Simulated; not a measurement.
# The 1T-PdS2 bilayer (AA) under a gate

Aim: charge, voltage and capacitance of the 1T-PdS2 bilayer (AA) in a field-effect set-up.

Method: plane-wave DFT, PBE-D3(BJ), built-in PAW.

### 1. Set-up

The cell holds 6 atoms: 4 S and 2 Pd. Its edges and angles: a = 3.550 Å, b = 3.550 Å, c = 45.757 Å, α = 90.0°, β = 90.0°, γ = 120.0°. Regions: layer 1: 1T-PdS2, 3 atoms (2 S and 1 Pd); layer 2: 1T-PdS2, 3 atoms (2 S and 1 Pd). Vacuum lies along c.

Coordinates:

```cif
data_structure
_symmetry_space_group_name_H-M 'P 1'
_symmetry_Int_Tables_number 1
_cell_length_a 3.5500
_cell_length_b 3.5500
_cell_length_c 45.7565
_cell_angle_alpha 90.000
_cell_angle_beta 90.000
_cell_angle_gamma 120.000
_cell_volume 499.39
loop_
_atom_site_label
_atom_site_type_symbol
_atom_site_fract_x
_atom_site_fract_y
_atom_site_fract_z
_atom_site_occupancy
S1 S 0.66667 0.33333 0.41961 1
Pd2 Pd 0.00000 0.00000 0.44342 1
S3 S 0.33333 0.66667 0.46722 1
S4 S 0.66667 0.33333 0.53278 1
Pd5 Pd 0.00000 0.00000 0.55658 1
S6 S 0.33333 0.66667 0.58039 1
```

### 2. Relaxing the slab

The starting cell is a guess, so the in-plane lattice and the atoms are relaxed first, with the slab cut off from its images along the normal.

File input.yaml:

```yaml
crystal:
  lattice:
    - [3.55, 0.0, 0.0]
    - [-1.775, 3.0743901834, 0.0]
    - [0.0, 0.0, 45.7565264467]
  atoms:
    - { symbol: S, position: [0.6666666667, 0.3333333333, 0.4196122715] }
    - { symbol: Pd, position: [0.0, 0.0, 0.4434150314] }
    - { symbol: S, position: [0.3333333333, 0.6666666667, 0.4672177913] }
    - { symbol: S, position: [0.6666666667, 0.3333333333, 0.5327822087] }
    - { symbol: Pd, position: [0.0, 0.0, 0.5565849686] }
    - { symbol: S, position: [0.3333333333, 0.6666666667, 0.5803877285] }
  periodic: [true, true, false]
kpoints:
  mp_grid: { grid: [12, 12, 1] }
hamiltonian:
  xc: pbe
  dispersion: d3bj
scf:
  occupations: { method: fermi_dirac, width: 0.05 }
  convergence: { dr2_threshold: 1.0e-09 }
relax:
  f_tol: 0.004
  max_steps: 90
  cell: {}
output:
  write_potential: true
  write_density: true
  volumetric_format: npy
```

Run with:

```bash
dft run input.yaml --threads 4 --pin off --max-ram 16384MiB --backend cpu --events-out ev --progress --plain --runs-dir out
```

Numbers of over 12 decimals in the logs are rounded to 6 here.

Log:

```text
Warning: relax.cell: scf.convergence.dr2_threshold = 1e-9 eV is looser than the 1.99170778742e-10 eV advised for a relaxation that steers and ends on the stress (1e-10 eV for each atom of the cell: 6, times the square of relax.cell.stress_2d_tol = 0.05 N/m over 17.4 Å (the atoms' height at the walk's start and 5 Å past either face), 2.881e-2 GPa, over a crystal's default 0.05). What an SCF threshold leaves in a stress goes as its square root, and in the free energy as the threshold itself, and one threshold admits the most on a small cell: [figures from the program's tests cut] Set scf.convergence.dr2_threshold to 1.99170778742e-10 eV or tighter. [rest of the remark cut]
Engine: dft, aarch64-unknown-linux-gnu
Pseudopotentials: kind: paw
Pseudopotential: S, paw, valence charge 6, recommended cutoff 420 eV (normal), S.paw
Pseudopotential: Pd, paw, valence charge 18, recommended cutoff 420 eV (normal), Pd.paw
Functional definition: PBE
  parameter kappa = 0.804
  parameter beta = 0.066725
  exchange = pbe_x(kappa = kappa, mu = beta*pi^2/3)
  correlation = pbe_c(beta = beta)
Crystal: 6 atoms, lattice volume = 499.391 Å³
Basis set: ecut = 420 eV, 9639 PW (Γ), exchange–correlation on 48×48×640 points (8 copies of the dense FFT grid, shifted against one another)
Bands: 36, of which v1, the nominal top of the filled ones, is band 30 counted from 1 (29 counted from 0)
Symmetry: 12 space group operations
Space group: P-3m1 (ITA 164), of the structure as read, at distance tolerance 7.9e-5 Å
k-points: 19 of 144
Non-local potential: S, projectors of the file, l = 0: 2, l = 1: 2, l = 2: 2
Non-local potential: Pd, projectors of the file, l = 0: 2, l = 1: 2, l = 2: 2, l = 3: 1
PAW form: soft (Blöchl's): semilocal exchange-correlation on the pseudo side does not see the compensation charge
PAW one-centre angular grid: S, 110 points (default); XC on 64 Gauss nodes
PAW one-centre angular grid: Pd, 590 points (default); XC on 64 Gauss nodes
Initial density: superposition of atomic densities (neutral atoms: chi_scale 0, normalization atom), corrected by the library's trained network
Initial wavefunctions: pseudopotential atomic-orbital guess
Functional: x = pbe(κ = 0.804, μ = 0.219515), c = pbe(β = 0.066725)
SCF iter   1: F=—  HF=-17556.396622 eV  |F-HF|=—  |Δ(HF+E_count)|=         —  Δρ=2.14e-3  dr2=1.55e-2  ethr=1.77e-3  ⟨swp⟩=21.1  Hψ=6188  notcnv=0
preconditioner: auto → Resta (q_TF=auto, 1.917 Å⁻¹)  ε∞=2.6  [insulator: Δε(μ)=0.654 eV  Ē_g=8.582 eV  σ=0.050 eV  W_gap=1.00  n_scr=26 (ndim 8)  ℏωp=11.0 eV  f_vac=0.760  D(μ)=0.01/eV (n_scr^D=0)  ε∞_Penn≈2.6  vacuum switching on, ρ_ref=5.3e-3 e/Å³]
SCF iter   2: F=—  HF=-17556.395443 eV  |F-HF|=—  |Δ(HF+E_count)|=   1.18e-3  Δρ=9.99e-4  dr2=3.65e-3  ethr=2.59e-5  ⟨swp⟩=3.7  Hψ=1875  notcnv=0  defer=4
SCF iter   3: F=—  HF=-17556.396504 eV  |F-HF|=—  |Δ(HF+E_count)|=   1.06e-3  Δρ=5.72e-4  dr2=9.18e-3  ethr=6.08e-6  ⟨swp⟩=3.5  Hψ=1623  notcnv=0  defer=4  recentre
SCF iter   4: F=—  HF=-17556.395617 eV  |F-HF|=—  |Δ(HF+E_count)|=   8.87e-4  Δρ=1.18e-4  dr2=8.66e-5  ethr=6.08e-6  ⟨swp⟩=2.4  Hψ=961  notcnv=0  defer=4
SCF iter   5: F=—  HF=-17556.395552 eV  |F-HF|=—  |Δ(HF+E_count)|=   6.54e-5  Δρ=1.16e-4  dr2=8.22e-5  ethr=1.44e-7  ⟨swp⟩=3.4  Hψ=1631  notcnv=0  defer=4
SCF iter   6: F=—  HF=-17556.395545 eV  |F-HF|=—  |Δ(HF+E_count)|=   6.52e-6  Δρ=3.14e-5  dr2=9.85e-6  ethr=1.37e-7  ⟨swp⟩=3.0  Hψ=1201  notcnv=0  defer=4
SCF iter   7: F=—  HF=-17556.395536 eV  |F-HF|=—  |Δ(HF+E_count)|=   9.07e-6  Δρ=1.63e-5  dr2=4.09e-6  ethr=1.64e-8  ⟨swp⟩=2.9  Hψ=1474  notcnv=0  defer=4
SCF iter   8: F=—  HF=-17556.395628 eV  |F-HF|=—  |Δ(HF+E_count)|=   9.16e-5  Δρ=9.31e-6  dr2=1.25e-6  ethr=6.82e-9  ⟨swp⟩=1.4  Hψ=820  notcnv=0  defer=4
SCF iter   9: F=—  HF=-17556.395628 eV  |F-HF|=—  |Δ(HF+E_count)|=   5.85e-8  Δρ=1.74e-6  dr2=1.67e-8  ethr=2.08e-9  ⟨swp⟩=3.2  Hψ=1331  notcnv=0  defer=4
SCF iter  10: F=—  HF=-17556.395628 eV  |F-HF|=—  |Δ(HF+E_count)|=   1.77e-9  Δρ=1.11e-6  dr2=8.87e-9  ethr=2.78e-11  ⟨swp⟩=3.4  Hψ=1719  notcnv=0  defer=4
SCF iter  11: F=—  HF=-17556.395628 eV  |F-HF|=—  |Δ(HF+E_count)|=   1.16e-9  Δρ=5.71e-7  dr2=4.37e-9  ethr=1.48e-11  ⟨swp⟩=2.1  Hψ=1087  notcnv=0  defer=4
SCF iter  12: F=-17556.395628 eV  HF=-17556.395628 eV  |F-HF|=3.49e-10  |Δ(HF+E_count)|=  5.93e-10  Δρ=2.07e-7  dr2=3.54e-10  ethr=1.67e-12  ⟨swp⟩=9.4  Hψ=5840  notcnv=0
SCF 1 converged in 12 iterations: F = -17556.395628 eV  dr2 = 3.54e-10
  greatest PAW one-centre occupation: 0.999 electrons in one spin orbital (limit 2), on the Pd atom at site 4 (counted from 0), in its partial waves of l = 0
relax step   1: F+E_penalty+E_count = -17556.39562750 eV  Δ(F+E_penalty+E_count) = +0.000e0 eV  max|allowed force component| = 1.744e0 eV/Å  Δτ_max = 0.0000 Å  P = +9.522 N/m  Ω = 499.391 Å³  fix = [c, alpha, beta]  reactions: c +0.000 N/m  (12 SCF iters, accepted)
Crystal: 6 atoms, lattice volume = 494.236 Å³
Basis set: ecut = 420 eV, 9555 PW (Γ), exchange–correlation on 48×48×640 points (8 copies of the dense FFT grid, shifted against one another)
Initial density: handed on by an earlier stage of this run
Initial wavefunctions: those handed on with the density
iter 1 solved again at ethr=3.10e-4 eV; its pass at ethr=3.10e-3 eV (dr2=1.86e-1 eV) is discarded
SCF iter   1: F=—  HF=-17556.942683 eV  |F-HF|=—  |Δ(HF+E_count)|=         —  Δρ=8.24e-3  dr2=1.76e-1  ethr=3.10e-4  ⟨swp⟩=2.5  Hψ=5267  notcnv=0
preconditioner: auto → LDOS  [insulator: Δε(μ)=0.347 eV  Ē_g=8.173 eV  σ=0.050 eV  W_gap=0.94  n_scr=26 (ndim 8)  ℏωp=11.1 eV  f_vac=0.756  D(μ)=0.15/eV (n_scr^D=2)  ε∞_Penn≈2.8  β→1.0]
SCF iter   2: F=—  HF=-17557.000706 eV  |F-HF|=—  |Δ(HF+E_count)|=   5.80e-2  Δρ=5.39e-3  dr2=8.85e-1  ethr=2.94e-4  ⟨swp⟩=4.9  Hψ=1628  notcnv=0  defer=2  recentre
preconditioner: auto → Resta (q_TF=auto, 1.920 Å⁻¹)  ε∞=2.8  [insulator: Δε(μ)=0.486 eV  Ē_g=8.200 eV  σ=0.050 eV  W_gap=0.98  n_scr=26 (ndim 8)  ℏωp=11.1 eV  f_vac=0.757  D(μ)=0.04/eV (n_scr^D=0)  ε∞_Penn≈2.8  vacuum switching on, ρ_ref=4.9e-3 e/Å³  β→0.5]
SCF iter   3: F=—  HF=-17556.929151 eV  |F-HF|=—  |Δ(HF+E_count)|=   7.16e-2  Δρ=3.41e-3  dr2=1.66e-1  ethr=2.94e-4  ⟨swp⟩=5.1  Hψ=1672  notcnv=0  defer=3
SCF iter   4: F=—  HF=-17556.917190 eV  |F-HF|=—  |Δ(HF+E_count)|=   1.20e-2  Δρ=1.00e-3  dr2=1.85e-3  ethr=2.77e-4  ⟨swp⟩=3.3  Hψ=1108  notcnv=0  defer=3
SCF iter   5: F=—  HF=-17556.917989 eV  |F-HF|=—  |Δ(HF+E_count)|=   7.99e-4  Δρ=3.82e-4  dr2=1.43e-3  ethr=3.09e-6  ⟨swp⟩=3.2  Hψ=1561  notcnv=0  defer=3
[...]
SCF iter   8: F=—  HF=-17556.965889 eV  |F-HF|=—  |Δ(HF+E_count)|=   1.18e-4  Δρ=3.62e-5  dr2=2.87e-5  ethr=7.23e-8  ⟨swp⟩=2.7  Hψ=1373  notcnv=0
SCF iter   9: F=—  HF=-17556.965885 eV  |F-HF|=—  |Δ(HF+E_count)|=   4.11e-6  Δρ=1.71e-5  dr2=7.19e-6  ethr=4.78e-8  ⟨swp⟩=1.8  Hψ=875  notcnv=0
SCF iter  10: F=—  HF=-17556.965885 eV  |F-HF|=—  |Δ(HF+E_count)|=   1.93e-7  Δρ=3.92e-6  dr2=1.19e-7  ethr=1.20e-8  ⟨swp⟩=3.2  Hψ=1357  notcnv=0
SCF iter  11: F=—  HF=-17556.965973 eV  |F-HF|=—  |Δ(HF+E_count)|=   8.79e-5  Δρ=1.51e-6  dr2=2.60e-8  ethr=1.99e-10  ⟨swp⟩=3.3  Hψ=1600  notcnv=0
SCF iter  12: F=-17556.965973 eV  HF=-17556.965973 eV  |F-HF|=9.97e-10  |Δ(HF+E_count)|=   1.43e-9  Δρ=3.24e-7  dr2=7.48e-10  ethr=1.67e-12  ⟨swp⟩=10.4  Hψ=6532  notcnv=0
SCF 3 converged in 12 iterations: F = -17556.965973 eV  dr2 = 7.48e-10
relax step   3: F+E_penalty+E_count = -17556.96597303 eV  Δ(F+E_penalty+E_count) = -4.815e-2 eV  max|allowed force component| = 1.264e-1 eV/Å  Δτ_max = 0.1946 Å  P = +0.673 N/m  Ω = 491.536 Å³  energy of the carried Pulay correction = +3.676e-4 eV  fix = [c, alpha, beta]  reactions: c +0.000 N/m  (12 SCF iters, accepted)
[...]
relax step   4: F+E_penalty+E_count = -17556.93120164 eV  Δ(F+E_penalty+E_count) = +3.477e-2 eV  max|allowed force component| = 3.067e-1 eV/Å  Δτ_max = 0.1950 Å  P = +0.549 N/m  Ω = 495.881 Å³  energy of the carried Pulay correction = +1.635e-4 eV  fix = [c, alpha, beta]  (10 SCF iters, rejected (line search))
[...]
relax step   5: F+E_penalty+E_count = -17556.97306945 eV  Δ(F+E_penalty+E_count) = -7.096e-3 eV  max|allowed force component| = 3.657e-2 eV/Å  Δτ_max = 0.0499 Å  P = +0.195 N/m  Ω = 495.314 Å³  energy of the carried Pulay correction = +1.901e-4 eV  fix = [c, alpha, beta]  reactions: c +0.000 N/m  (11 SCF iters, accepted)
[...]
relax step   6: F+E_penalty+E_count = -17556.97418337 eV  Δ(F+E_penalty+E_count) = -1.114e-3 eV  max|allowed force component| = 6.412e-3 eV/Å  Δτ_max = 0.0271 Å  P = -0.096 N/m  Ω = 497.098 Å³  energy of the carried Pulay correction = +1.067e-4 eV  fix = [c, alpha, beta]  reactions: c -0.000 N/m  (9 SCF iters, accepted)
[...]
relax step   7: F+E_penalty+E_count = -17556.97423524 eV  Δ(F+E_penalty+E_count) = -5.187e-5 eV  max|allowed force component| = 1.408e-3 eV/Å  Δτ_max = 0.0028 Å  P = -0.001 N/m  Ω = 496.827 Å³  energy of the carried Pulay correction = +1.193e-4 eV  fix = [c, alpha, beta]  reactions: c -0.000 N/m  (8 SCF iters, accepted)
Initial wavefunctions: pseudopotential atomic-orbital guess (no wavefunctions were taken with the density)
iter 1 solved again at ethr=3.51e-7 eV; its pass at ethr=3.10e-3 eV (dr2=2.11e-4 eV) is discarded
SCF iter   1: F=—  HF=-17556.974151 eV  |F-HF|=—  |Δ(HF+E_count)|=         —  Δρ=4.02e-6  dr2=1.79e-8  ethr=3.51e-7  ⟨swp⟩=5.5  Hψ=8781  notcnv=0
eigensolver tolerance schedule: the retry pair's looser diagonalisation over-reported the residual by 11786.30 of it (diagonalisation noise at an unbounded share of the residual, at the tolerance the schedule requests for it); recorded, not acted on — ethr = c·dr2/N_el stays at c = 1.0e-1
SCF iter   2: F=—  HF=-17556.974127 eV  |F-HF|=—  |Δ(HF+E_count)|=   2.47e-5  Δρ=1.47e-6  dr2=1.59e-8  ethr=2.98e-11  ⟨swp⟩=6.2  Hψ=3028  notcnv=0
SCF iter   3: F=—  HF=-17556.974127 eV  |F-HF|=—  |Δ(HF+E_count)|=   5.09e-9  Δρ=6.11e-7  dr2=2.58e-9  ethr=2.65e-11  ⟨swp⟩=3.2  Hψ=1474  notcnv=0
SCF iter   4: F=-17556.974127 eV  HF=-17556.974127 eV  |F-HF|=3.82e-10  |Δ(HF+E_count)|=  8.80e-10  Δρ=1.79e-7  dr2=5.88e-10  ethr=1.67e-12  ⟨swp⟩=18.9  Hψ=6250  notcnv=0
SCF 8 converged in 4 iterations: F = -17556.974127 eV  dr2 = 5.88e-10
relax step   8: F+E_penalty+E_count = -17556.97412663 eV  Δ(F+E_penalty+E_count) = +1.086e-4 eV  max|allowed force component| = 1.399e-3 eV/Å  Δτ_max = 0.0000 Å  P = -0.005 N/m  Ω = 496.827 Å³  fix = [c, alpha, beta]  reactions: c -0.000 N/m  stress off target by 4.83e-3 N/m on what of the cell is left free  SCF on the basis re-selected at this cell (its energy is not comparable with the rows above)  (4 SCF iters)
basis re-selected at this cell: Δ(F+E_penalty+E_count) = +1.086e-4 eV, ΔP = -0.004 N/m vs the last step (what re-selecting the basis moved, of the pressure what is left beyond the Pulay correction that the steps carried, after the strain that the cell walked since its last selection, with what the two solves' SCF thresholds leave and, on support functions, any second-order correction that the steps lacked; it is no m [...]
WARN: The output density's exchange-correlation potential varies sharply where the density is thin. Do not read a vacuum level from v_tot or v_xc, or from such a field of the output density. On a cell that repeats whose density bears no net charge and no dipole along the vacuum's axis use v_es (v_loc + v_h of the components); under efield.dipole_correction with no amplitude use v_es + v_field, which holds any externa [...]
SCF converged after 4 iterations
Free energy (F): -17556.974127 eV
Harris-Foulkes:  -17556.974127 eV  (|F-HF|=3.82e-10)
Internal energy: -17556.962088 eV  (E = F + TS)
E sigma→0 (E₀):  -17556.968107 eV
Entropy (-TS):   -0.012039 eV (-2.007 meV/atom)
Fermi energy:    -5.394471 eV
--- Per-component energies (eV) ---
  E_band       = -1535.907852
  E_kinetic    = 1447.643877
  E_local      = -264085.072136  (includes V_loc(G=0)·N_el)
  E_nonlocal   = 545.110797
  E_hartree    = 131000.668513
  E_xc         = -724.672252
  E_vxc        = -771.725250  (∫ρ·V_xc dr)
  E_paw        = -9897.997961  (= ΣΔE_a)
  E_vpaw       = -673.197310  (= ΣTr[D̂ρ^β])
  E_aug_tail   = 0.000417  (compensation charges beyond the density's cutoff)
  E_ewald      = 124159.419247
  E_disp       = -2.062590  (pairwise vdW)
  E_smearing   = -0.012039  (= −TS)
  E_closure    = 0.000000  (closes the sum)
  Σ components = -17556.974127   (vs F -17556.974127, Δ=0.00e0)
--- Forces (eV/Å), atoms counted from 1 ---
  atom   1  S      0.00000000     0.00000000    -0.00078447
  atom   2  Pd    -0.00000000    -0.00000000     0.00139941
  atom   3  S      0.00000000    -0.00000000     0.00029650
  atom   4  S     -0.00000000     0.00000000    -0.00029650
  atom   5  Pd    -0.00000000     0.00000000    -0.00139941
  atom   6  S      0.00000000    -0.00000000     0.00078447
  max |Σ_I F_I| component: 2.31e-18 eV/Å
--- 2D stress c σ (N/m, compression-positive) ---
       -0.004826       0.000000       0.000000
       -0.000000      -0.004826       0.000000
        0.000000       0.000000      -0.000000
  P = ½ c Tr σ = -0.0048 N/m
--- Band table (eV; the first three rows and the last of 19) ---
  k-point 0: bands = [... 26 lower, -6.7824, -6.3701, -6.3701, -5.4889, -4.2004, -4.2004, -3.6400, -3.6400, ... 2 higher]
  k-point 1: bands = [... 26 lower, -6.7901, -6.4927, -6.3660, -5.3898, -4.4258, -4.3042, -3.9820, -3.6974, ... 2 higher]
  k-point 2: bands = [... 26 lower, -6.8820, -6.5725, -6.4217, -5.8851, -4.7342, -4.4936, -4.3681, -3.8109, ... 2 higher]
  k-point 18: bands = [... 26 lower, -7.7922, -7.7922, -7.2382, -7.2382, -5.2456, -5.2456, -4.0447, -4.0447, ... 2 higher]
  the weakly bound empty levels are not read free of the cell's end (no_gap_told)
--- Relaxed structure (7 steps of the walk, 6 accepted, 1 SCFs on fresh bases) ---
  F+E_penalty+E_count = -17556.97412663 eV   max|allowed force component| = 1.399e-3 eV/Å   (the final SCF, on the basis selected at the relaxed cell)
  cell:  # Å, volume = 496.8275 Å³
    - [3.540878, 0, 0]
    - [-1.770439, 3.066490, 0]
    - [0, 0, 45.7565264467]
  atoms:
    - { symbol: S, position: [0.666667, 0.333333, 0.422702] }
    - { symbol: Pd, position: [-3.217194192685916e-18, 0, 0.450160] }
    - { symbol: S, position: [0.333333, 0.666667, 0.476920] }
    - { symbol: S, position: [0.666667, 0.333333, 0.523080] }
    - { symbol: Pd, position: [3.217194192685916e-18, 0, 0.549840] }
    - { symbol: S, position: [0.333333, 0.666667, 0.577298] }
```

Run time: 61 s. Hardware: 4 threads of Arm Neoverse V1, shared host; peak memory 1 GiB; 4 min of CPU time.

Step by step:

| step | energy less that of the first step (eV) | largest force component (eV/Å) | volume (Å³) |
| --- | --- | --- | --- |
| 1 | 0.0000 | 1.7440 | 499.39 |
| 2 | -0.5222 | 0.1875 | 494.24 |
| 3 | -0.5703 | 0.1264 | 491.54 |
| 4 | -0.5356 | 0.3067 | 495.88 |
| 5 | -0.5774 | 0.0366 | 495.31 |
| 6 | -0.5786 | 0.0064 | 497.10 |
| 7 | -0.5786 | 0.0014 | 496.83 |
| 8* | -0.5785 | 0.0014 | 496.83 |

Relaxation steps marked * repeat the geometry before them on a plane-wave basis chosen anew for their cell, so energy and pressure can jump there. Relaxation step 4 was tried and not accepted.

Forces are held to the 12 operations that the run works with; a distortion that breaks them can't arise in this run.

| cell as run | before | after | change |
| --- | --- | --- | --- |
| a (Å) | 3.550 | 3.541 | -0.3 % |
| b (Å) | 3.550 | 3.541 | -0.3 % |

The atoms that moved most (Å, along periodic axes as changes of fractional coordinates times the final cell, across vacuum about the mean position):

| atom | dx | dy | dz | length |
| --- | --- | --- | --- | --- |
| S3 | 0.000 | 0.000 | 0.444 | 0.444 |
| S4 | 0.000 | 0.000 | -0.444 | 0.444 |
| Pd5 | 0.000 | 0.000 | -0.309 | 0.309 |
| Pd2 | 0.000 | 0.000 | 0.309 | 0.309 |
| S1 | 0.000 | 0.000 | 0.141 | 0.141 |
| S6 | 0.000 | 0.000 | -0.141 | 0.141 |

The relaxed structure:

```xyz
6
Lattice="3.5409 0.0000 0.0000 -1.7704 3.0665 0.0000 0.0000 0.0000 45.7565" Properties=species:S:1:pos:R:3
S     1.7704    1.0222   19.3414
Pd    0.0000    0.0000   20.5977
S     0.0000    2.0443   21.8222
S     1.7704    1.0222   23.9343
Pd    0.0000    0.0000   25.1588
S     0.0000    2.0443   26.4152
```

This step gave:

| Item | Value |
| --- | --- |
| energy at zero smearing | -17556.9681 eV |

The lattice constant a goes from 3.550 to 3.541 Å.

(Continued in part 2 of 3.)

[Logs are printed without paths, hosts, clocks, repeated set-up lines and the standing remarks that a program may print on its own settings, such as how far it seeks lower states.]

[Hosts, paths, dates, database ids (printed as entryN), source tags and the programs' standing remarks are cut or masked in the printed files.]

[Maps of the electrostatic potential energy from the program leave out the sawtooth potential of an applied field or a dipole correction, so their vacuum need not be flat; planar profiles and work functions include it.]
